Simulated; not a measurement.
**Dielectric response of BaF2 (111) films**

Aim: the electronic and static ε of fluorite BaF2 (111) from films of several thicknesses in a field.

Method: plane-wave DFT, PBE, built-in PAW (set soft_1); PAW set soft_1, in the first sound run; inputs show where later runs differ.

Report form: the programs' logs are mostly left out.

### Step 1. Set-up

The cell holds 6 atoms: 4 F and 2 Ba. Cell: a = 4.384 Å, b = 4.384 Å, c = 23.369 Å, α = 90.0°, β = 90.0°, γ = 120.0°. It derives from BaF2 (fluorite BaF2). Vacuum lies along c.

### Step 2. Relaxation, 6 atoms, units 2

The structure is relaxed first, because levels and dipoles at a surface follow the positions of the outer atoms.

File input.yaml:

```yaml
crystal:
  lattice:
    - [4.38406204, 0.0, 0.0]
    - [-2.19203102, 3.7967091, 0.0]
    - [0.0, 0.0, 23.3693575035]
  atoms:
    - { symbol: F, position: [0.66666667, 0.33333333, 0.3851197021] }
    - { symbol: Ba, position: [0.33333333, 0.66666667, 0.4234131347] }
    - { symbol: F, position: [0.0, 0.0, 0.4617065674] }
    - { symbol: F, position: [0.33333333, 0.66666667, 0.5382934326] }
    - { symbol: Ba, position: [0.0, 0.0, 0.5765868653] }
    - { symbol: F, position: [0.66666667, 0.33333333, 0.6148802979] }
kpoints:
  mp_grid: { grid: [6, 6, 1] }
hamiltonian:
  xc: pbe
  pseudopotentials: { kind: paw, paw: { folder: soft_1 } }
scf:
  occupations: { method: fixed }
  convergence: { dr2_threshold: 1.0e-09 }
efield:
  axis: 3
  dipole_correction: true
  ramp_position: 0.97
  ramp_width: 0.06
relax:
  f_tol: 0.003
  max_steps: 100
output:
  eigenvalues: true
  write_potential: true
  write_density: true
  volumetric_format: npy
```

The run is started by

```
dft run input.yaml --threads 4 --pin off --max-ram 8192MiB --backend cpu --events-out ev --progress --plain --runs-dir out
```

The job ended after 12 s (4 threads of Arm Neoverse V1, shared host; peak memory 0.66 GiB).

The steps of the relaxation:

| step | energy less that of the first step (eV) | largest force component (eV/Å) |
| --- | --- | --- |
| 1 | 0.0000 | 0.2324 |
| 2 | 0.2075 | 1.2474 |
| 3 | -0.0172 | 0.0582 |
| 4 | -0.0181 | 0.0186 |
| 5 | -0.0182 | 0.0004 |

Relaxation step 2 was tried and not accepted.

The run keeps the 6 symmetry operations that it works with, so distortions that break them were not tested.

The atoms that moved most (Å):

| atom | dx | dy | dz | length |
| --- | --- | --- | --- | --- |
| F1 | 0.000 | 0.000 | 0.056 | 0.056 |
| F6 | 0.000 | 0.000 | -0.056 | 0.056 |
| F4 | 0.000 | 0.000 | -0.051 | 0.051 |
| F3 | 0.000 | 0.000 | 0.051 | 0.051 |

Final coordinates:

```cif
data_structure
_symmetry_space_group_name_H-M 'P 1'
_symmetry_Int_Tables_number 1
_cell_length_a 4.3841
_cell_length_b 4.3841
_cell_length_c 23.3694
_cell_angle_alpha 90.000
_cell_angle_beta 90.000
_cell_angle_gamma 120.000
_cell_volume 388.98
loop_
_atom_site_label
_atom_site_type_symbol
_atom_site_fract_x
_atom_site_fract_y
_atom_site_fract_z
_atom_site_occupancy
F1 F 0.66667 0.33333 0.38750 1
Ba2 Ba 0.33333 0.66667 0.42325 1
F3 F 0.00000 0.00000 0.46387 1
F4 F 0.33333 0.66667 0.53613 1
Ba5 Ba 0.00000 0.00000 0.57675 1
F6 F 0.66667 0.33333 0.61250 1
```

Numbers from this step:

```yaml
gap_on_the_k_mesh: 6.146 eV
dipole_along_the_normal: 4.98e-7 e·Å
ionisation_energy_upper_face: 7.308 eV
electron_affinity_upper_face: 1.162 eV
```

Running mean over 3.58 Å of the planar mean; the ramp of the sawtooth is left out. Electron's electrostatic potential energy less the highest filled level against z:

| z (Å) | electron's electrostatic potential energy less the highest filled level (eV) |
| --- | --- |
| 3 | 7.31 |
| 4 | 7.31 |
| 5 | 7.31 |
| 6 | 7.29 |
| 7 | 6.83 |
| 8 | 4.02 |
| 9 | 1.01 |
| 10 | 0.119 |
| 11 | 0.0581 |
| 12 | 0.133 |
| 13 | 0.0734 |
| 14 | 0.385 |
| 15 | 2.78 |
| 16 | 6.04 |
| 17 | 7.26 |
| 18 | 7.31 |
| 19 | 7.31 |
| 20 | 7.31 |

The relaxation took 5 steps and lowered the energy by 0.018 eV; the largest force on the free atoms ends at 3.6e-4 eV/Å.

The gap is 6.15 eV, with the valence edge 7.31 eV and the conduction edge 1.16 eV under the upper vacuum level.

### Step 3. Single point, 6 atoms, units 2, field 0.05 V/Å

A sawtooth potential applies the field, turning back in the middle of the vacuum. With the dipole correction the typed value is the field outside the slab. The induced dipole is small, so the SCF threshold is tight.

File input.yaml:

```yaml
crystal:
  lattice:
    - [4.3840620409, 0.0, 0.0]
    - [-2.1920310205, 3.7967090992, 0.0]
    - [0.0, 0.0, 23.3693575035]
  atoms:
    - { symbol: F, position: [0.6666666667, 0.3333333333, 0.387504197] }
    - { symbol: Ba, position: [0.3333333333, 0.6666666667, 0.4232476283] }
    - { symbol: F, position: [0.0, 0.0, 0.4638723125] }
    - { symbol: F, position: [0.3333333333, 0.6666666667, 0.5361276816] }
    - { symbol: Ba, position: [0.0, 0.0, 0.5767523772] }
    - { symbol: F, position: [0.6666666667, 0.3333333333, 0.6124958034] }
kpoints:
  mp_grid: { grid: [6, 6, 1] }
hamiltonian:
  xc: pbe
  pseudopotentials: { kind: paw, paw: { folder: soft_1 } }
scf:
  occupations: { method: fixed }
  convergence: { dr2_threshold: 1.0e-10 }
efield:
  axis: 3
  dipole_correction: true
  ramp_position: 0.97
  ramp_width: 0.06
  amplitude: 0.05
output:
  write_potential: true
  write_density: true
  volumetric_format: npy
```

Wall time 3.3 s (4 threads); peak memory 0.59 GiB.

Numbers from this step:

```
gap on the k-mesh       : 6.091 eV
dipole along the normal : 0.01948 e·Å
```

The dipole is 0.0195 e·Å, and the gap on the mesh 6.091 eV.

### Step 4. Atoms held, 6 atoms, units 2, field -0.05 V/Å

input.yaml, as its differences from that of step 3:

```diff
@@ -25,3 +25,3 @@
   ramp_width: 0.06
-  amplitude: 0.05
+  amplitude: -0.05
 output:
```

It took 3.3 s on 4 threads; peak memory 0.58 GiB; 12 s of CPU time.

The dipole is -0.0195 e·Å, and the gap on the mesh 6.091 eV.

### Step 5. Response with the atoms held, 6 atoms, units 2

This step: plane-wave DFT, PBE, built-in PAW (set soft_1); response to a field along the normal, atoms held; PAW set soft_1.

The two fields give this film's response with the atoms held: the electronic part.

Numbers from this step:

```yaml
equivalent_conductor_thickness_p_eps_0ae: 4.236 Å
distance_between_the_outer_atoms: 5.258 Å
thickness: 7.159 Å
```

Local field over the applied field, running mean. From the potentials at -0.05 and 0.05 V/Å; running mean over 3.58 Å, taken twice. Local field over applied field against z:

| z (Å) | local field over applied field |
| --- | --- |
| 4.09 | 0.975 |
| 4.53 | 0.996 |
| 4.97 | 0.991 |
| 5.26 | 0.984 |
| 5.70 | 0.968 |
| 6.13 | 0.941 |
| 6.57 | 0.904 |
| 7.01 | 0.857 |
| 7.30 | 0.820 |
| 7.74 | 0.759 |
| 8.18 | 0.694 |
| 8.62 | 0.630 |
| 9.06 | 0.570 |
| 9.49 | 0.519 |
| 9.79 | 0.490 |
| 10.22 | 0.457 |
| 10.66 | 0.434 |
| 11.10 | 0.420 |
| 11.54 | 0.413 |
| 11.83 | 0.413 |
| 12.27 | 0.420 |
| 12.71 | 0.434 |
| 13.15 | 0.457 |
| 13.58 | 0.490 |
| 13.88 | 0.519 |
| 14.31 | 0.570 |
| 14.75 | 0.630 |
| 15.19 | 0.694 |
| 15.63 | 0.759 |
| 16.07 | 0.820 |
| 16.36 | 0.857 |
| 16.80 | 0.904 |
| 17.23 | 0.941 |
| 17.67 | 0.968 |
| 18.11 | 0.984 |
| 18.40 | 0.991 |
| 18.84 | 0.996 |
| 19.28 | 0.975 |

Electrons, planar mean, per unit field. The induced electron density by z:

| z (Å) | induced electron density (e/Å³ per V/Å) |
| --- | --- |
| 4.5 | 6.5e-7 |
| 5.0 | 2.2e-6 |
| 5.5 | 7.9e-6 |
| 6.0 | 2.7e-5 |
| 6.5 | 8.7e-5 |
| 7.0 | 2.6e-4 |
| 7.5 | 7.0e-4 |
| 8.0 | 0.00167 |
| 8.5 | 0.00261 |
| 9.0 | 0.00225 |
| 9.5 | 2.8e-4 |
| 10.0 | 4.2e-5 |
| 10.5 | -0.00144 |
| 11.0 | -9.1e-4 |
| 11.5 | -4.0e-4 |
| 12.0 | 5.4e-4 |
| 12.5 | 0.00172 |
| 13.0 | 6.7e-4 |
| 13.5 | 2.0e-5 |
| 14.0 | -0.00100 |
| 14.5 | -0.00205 |
| 15.0 | -0.00252 |
| 15.5 | -0.00136 |
| 16.0 | -5.5e-4 |
| 16.5 | -1.9e-4 |
| 17.0 | -6.4e-5 |
| 17.5 | -2.0e-5 |
| 18.0 | -5.7e-6 |
| 18.5 | -1.6e-6 |
| 19.0 | -4.2e-7 |

By hand: between -0.05 and 0.05 V/Å the dipole changes by 0.03896 e·Å, a slope of 0.3896 e·Å²/V. A perfect conductor of thickness t has p = ε₀AEt, so t = 180.95 × 0.3896 / 16.645 = 4.24 Å (e/ε₀ = 180.95 V·Å, A in Å²).

The induced dipole is that of a conductor 4.24 Å thick.

### Step 6. Relaxing in the field, 6 atoms, field 0.05 V/Å

This step: plane-wave DFT, PBE, built-in PAW (set soft_1); PAW set soft_1.

Now the atoms may follow the field. A weak field makes forces of meV/Å to tens of meV/Å, so the force tolerance is set well below the usual one.

input.yaml, as its differences from that of step 4:

```diff
@@ -25,3 +25,6 @@
   ramp_width: 0.06
-  amplitude: -0.05
+  amplitude: 0.05
+relax:
+  f_tol: 0.0006
+  max_steps: 70
 output:
```

Wall time 8 s (4 threads); peak memory 0.6 GiB.

Hardly anything moved in the relaxation; the energy changed by under 0.2 meV an atom.

This step gave:

```yaml
gap_on_the_k_mesh: 6.135 eV
dipole_along_the_normal: 0.03227 e·Å
```

The relaxation took 4 steps and lowered the energy by 3.2e-4 eV; the largest force on the free atoms ends at 1.5e-4 eV/Å.

The dipole is 0.0323 e·Å, and the gap on the mesh 6.135 eV.

### Step 7. Field on, atoms free, 6 atoms, field -0.05 V/Å

The opposite sign, again from the field-free geometry; the difference of the two cancels what relaxes without a field.

input.yaml, as its differences from that of step 6:

```diff
@@ -25,3 +25,3 @@
   ramp_width: 0.06
-  amplitude: 0.05
+  amplitude: -0.05
 relax:
```

It took 8 s on 4 threads; peak memory 0.6 GiB.

No atom moved by 0.005 Å in the relaxation.

The relaxation took 4 steps and lowered the energy by 3.2e-4 eV; the largest force on the free atoms ends at 1.5e-4 eV/Å.

The dipole is -0.0323 e·Å, and the gap on the mesh 6.135 eV.

### Step 8. Response with the atoms relaxed, 6 atoms, units 2

This step: plane-wave DFT, PBE, built-in PAW (set soft_1); response to a field along the normal, atoms relaxed; PAW set soft_1.

The two relaxed runs give the static response.

This step gave:

```
equivalent conductor thickness p/(ε₀AE) : 7.016 Å
```

Local field over the applied field, running mean. From the potentials at -0.05 and 0.05 V/Å; running mean over 3.58 Å, taken twice. Table of local field over applied field by z:

z (Å), local field over applied field and a bar:
```
      4.5      0.995 ##############################
      5.0      0.976 #############################
      5.5      0.956 #############################
      6.0      0.957 #############################
      6.5      0.898 ###########################
      7.0      0.774 #######################
      7.5      0.635 ###################
      8.0      0.505 ##############
      8.5      0.397 ###########
      9.0      0.309 ########
      9.5      0.171 ####
     10.0      0.080 #
     10.5      0.054 
     11.0      0.069 
     11.5      0.092 #
     12.0      0.088 #
     12.5      0.063 
     13.0      0.056 
     13.5      0.094 #
     14.0      0.210 #####
     14.5      0.337 #########
     15.0      0.419 ############
     15.5      0.538 ###############
     16.0      0.670 ####################
     16.5      0.811 ########################
     17.0      0.921 ############################
     17.5      0.958 #############################
     18.0      0.958 #############################
     18.5      0.984 ##############################
     19.0      0.996 ##############################
```

The induced dipole is that of a conductor 7.02 Å thick.

### Step 9. Relaxation, 9 atoms, units 3

This step: plane-wave DFT, PBE, built-in PAW (set soft_1); PAW set soft_1.

System of this step: BaF2 (111), 3 units. The cell holds 9 atoms: 6 F and 3 Ba. Its edges and angles: a = 4.384 Å, b = 4.384 Å, c = 26.949 Å, α = 90.0°, β = 90.0°, γ = 120.0°. It derives from BaF2 (fluorite BaF2). Vacuum lies along c.

The next thickness, treated alike, so that differences show the interior and the faces cancel.

File input.yaml:

```yaml
crystal:
  lattice:
    - [4.38406204, 0.0, 0.0]
    - [-2.19203102, 3.7967091, 0.0]
    - [0.0, 0.0, 26.9489291724]
  atoms:
    - { symbol: F, position: [0.66666667, 0.33333333, 0.3339650322] }
    - { symbol: Ba, position: [0.33333333, 0.66666667, 0.3671720258] }
    - { symbol: F, position: [0.0, 0.0, 0.4003790193] }
    - { symbol: F, position: [0.33333333, 0.66666667, 0.4667930064] }
    - { symbol: Ba, position: [0.0, 0.0, 0.5] }
    - { symbol: F, position: [0.66666667, 0.33333333, 0.5332069936] }
    - { symbol: F, position: [0.0, 0.0, 0.5996209807] }
    - { symbol: Ba, position: [0.66666667, 0.33333333, 0.6328279742] }
    - { symbol: F, position: [0.33333333, 0.66666667, 0.6660349678] }
kpoints:
  mp_grid: { grid: [6, 6, 1] }
hamiltonian:
  xc: pbe
  pseudopotentials: { kind: paw, paw: { folder: soft_1 } }
scf:
  occupations: { method: fixed }
  convergence: { dr2_threshold: 1.0e-09 }
efield:
  axis: 3
  dipole_correction: true
  ramp_position: 0.97
  ramp_width: 0.06
relax:
  f_tol: 0.003
  max_steps: 100
output:
  eigenvalues: true
  write_potential: true
  write_density: true
  volumetric_format: npy
  elf: true
```

Run time: 27 s. Hardware: 4 threads; peak memory 0.81 GiB.

Relaxation path:

| step | energy less that of the first step (eV) | largest force component (eV/Å) |
| --- | --- | --- |
| 1 | 0.0000 | 0.2563 |
| 2 | 0.2128 | 1.1126 |
| 3 | -0.0156 | 0.0265 |
| 4 | -0.0159 | 0.0074 |
| 5 | -0.0159 | 0.0031 |
| 6 | -0.0159 | 0.0002 |

Relaxation step 2 was tried and not accepted.

The run keeps the 6 symmetry operations that it works with, so distortions that break them were not tested.

The atoms that moved most (Å):

| atom | dx | dy | dz | length |
| --- | --- | --- | --- | --- |
| F4 | 0.000 | 0.000 | -0.040 | 0.040 |
| F6 | 0.000 | 0.000 | 0.040 | 0.040 |
| Ba8 | 0.000 | 0.000 | 0.032 | 0.032 |
| Ba2 | 0.000 | 0.000 | -0.032 | 0.032 |
| F1 | 0.000 | 0.000 | 0.026 | 0.026 |
| F9 | 0.000 | 0.000 | -0.026 | 0.026 |

Final coordinates:

```cif
data_structure
_symmetry_space_group_name_H-M 'P 1'
_symmetry_Int_Tables_number 1
_cell_length_a 4.3841
_cell_length_b 4.3841
_cell_length_c 26.9489
_cell_angle_alpha 90.000
_cell_angle_beta 90.000
_cell_angle_gamma 120.000
_cell_volume 448.57
loop_
_atom_site_label
_atom_site_type_symbol
_atom_site_fract_x
_atom_site_fract_y
_atom_site_fract_z
_atom_site_occupancy
F1 F 0.66667 0.33333 0.33494 1
Ba2 Ba 0.33333 0.66667 0.36600 1
F3 F 0.00000 0.00000 0.40049 1
F4 F 0.33333 0.66667 0.46532 1
Ba5 Ba 0.00000 0.00000 0.50000 1
F6 F 0.66667 0.33333 0.53468 1
F7 F 0.00000 0.00000 0.59951 1
Ba8 Ba 0.66667 0.33333 0.63400 1
F9 F 0.33333 0.66667 0.66506 1
```

The relaxation took 6 steps and lowered the energy by 0.016 eV; the largest force on the free atoms ends at 1.9e-4 eV/Å.

The gap is 6.22 eV, with the valence edge 7.34 eV and the conduction edge 1.13 eV under the upper vacuum level.

### Step 10. Atoms held, 9 atoms, units 3, field 0.05 V/Å

File input.yaml:

```yaml
crystal:
  lattice:
    - [4.3840620409, 0.0, 0.0]
    - [-2.1920310205, 3.7967090992, 0.0]
    - [0.0, 0.0, 26.9489291724]
  atoms:
    - { symbol: F, position: [0.6666666667, 0.3333333333, 0.3349417954] }
    - { symbol: Ba, position: [0.3333333333, 0.6666666667, 0.3660002818] }
    - { symbol: F, position: [0.0, 0.0, 0.4004879623] }
    - { symbol: F, position: [0.3333333333, 0.6666666667, 0.4653161818] }
    - { symbol: Ba, position: [0.0, 0.0, 0.4999999977] }
    - { symbol: F, position: [0.6666666667, 0.3333333333, 0.5346838176] }
    - { symbol: F, position: [0.0, 0.0, 0.5995120354] }
    - { symbol: Ba, position: [0.6666666667, 0.3333333333, 0.6339997191] }
    - { symbol: F, position: [0.3333333333, 0.6666666667, 0.6650582089] }
kpoints:
  mp_grid: { grid: [6, 6, 1] }
hamiltonian:
  xc: pbe
  pseudopotentials: { kind: paw, paw: { folder: soft_1 } }
scf:
  occupations: { method: fixed }
  convergence: { dr2_threshold: 1.0e-10 }
efield:
  axis: 3
  dipole_correction: true
  ramp_position: 0.97
  ramp_width: 0.06
  amplitude: 0.05
output:
  write_potential: true
  write_density: true
  volumetric_format: npy
```

Wall time 5.9 s (4 threads); peak memory 0.75 GiB; 23 s of CPU time.

The dipole is 0.0290 e·Å, and the gap on the mesh 6.051 eV.

### Step 11. Single point, 9 atoms, units 3, field -0.05 V/Å

input.yaml, as its differences from that of step 10:

```diff
@@ -28,3 +28,3 @@
   ramp_width: 0.06
-  amplitude: 0.05
+  amplitude: -0.05
 output:
```

Wall time 6 s (4 threads); peak memory 0.75 GiB; 23 s of CPU time.

The dipole is -0.0290 e·Å, and the gap on the mesh 6.051 eV.

### Step 12. Response with the atoms held, 9 atoms, units 3

This step: plane-wave DFT, PBE, built-in PAW (set soft_1); response to a field along the normal, atoms held; PAW set soft_1.

Local field over the applied field, running mean. From the potentials at -0.05 and 0.05 V/Å; running mean over 3.58 Å, taken twice. The local field over applied field by z:

z (Å), local field over applied field and a bar from the least value:
```
      4.5      0.996 ##############################
      5.0      0.990 ##############################
      5.5      0.975 #############################
      6.0      0.949 ############################
      6.5      0.909 #########################
      7.0      0.855 #######################
      7.5      0.790 ###################
      8.0      0.717 ###############
      8.5      0.644 ############
      9.0      0.576 ########
      9.5      0.519 #####
     10.0      0.476 ###
     10.5      0.447 #
     11.0      0.430 #
     11.5      0.422 
     12.0      0.420 
     12.5      0.420 
     13.0      0.420 
     13.5      0.420 
     14.0      0.420 
     14.5      0.419 
     15.0      0.420 
     15.5      0.422 
     16.0      0.431 #
     16.5      0.449 ##
     17.0      0.479 ###
     17.5      0.524 #####
     18.0      0.582 ########
     18.5      0.651 ############
     19.0      0.725 ################
     19.5      0.797 ####################
     20.0      0.861 #######################
     20.5      0.913 ##########################
     21.0      0.952 ############################
     21.5      0.977 #############################
     22.0      0.991 ##############################
     22.5      0.996 ##############################
```

The induced dipole is that of a conductor 6.31 Å thick.

### Step 13. Relaxing in the field, 9 atoms, units 3, field 0.05 V/Å

This step: plane-wave DFT, PBE, built-in PAW (set soft_1); PAW set soft_1.

The same pair of relaxations in the field for this thickness.

input.yaml, as its differences from that of step 11:

```diff
@@ -28,3 +28,6 @@
   ramp_width: 0.06
-  amplitude: -0.05
+  amplitude: 0.05
+relax:
+  f_tol: 0.0006
+  max_steps: 70
 output:
```

The job ended after 17 s (4 threads; peak memory 0.74 GiB; 67 s of CPU time).

Hardly anything moved in the relaxation; the energy changed by under 0.2 meV an atom.

The relaxation took 5 steps and lowered the energy by 4.6e-4 eV; the largest force on the free atoms ends at 2.0e-4 eV/Å.

The dipole is 0.0472 e·Å, and the gap on the mesh 6.180 eV.

### Step 14. Relaxing in the field, 9 atoms, units 3, field -0.05 V/Å

input.yaml, as its differences from that of step 13:

```diff
@@ -28,3 +28,3 @@
   ramp_width: 0.06
-  amplitude: 0.05
+  amplitude: -0.05
 relax:
```

Wall time 14 s (4 threads); peak memory 0.75 GiB; 53 s of CPU time.

No atom moved by 0.005 Å in the relaxation.

The relaxation took 4 steps and lowered the energy by 4.6e-4 eV; the largest force on the free atoms ends at 4.0e-4 eV/Å.

The dipole is -0.0472 e·Å, and the gap on the mesh 6.180 eV.

(Part 1 of 3 ends here.)

[Logs are printed without paths, hosts, clocks, repeated set-up lines and the standing remarks that a program may print on its own settings, such as how far it seeks lower states.]

[Hosts, paths, dates, database ids (printed as entryN), source tags and the programs' standing remarks are cut or masked in the printed files.]

[Maps of the electrostatic potential energy from the program leave out the sawtooth potential of an applied field or a dipole correction, so their vacuum need not be flat; planar profiles and work functions include it.]
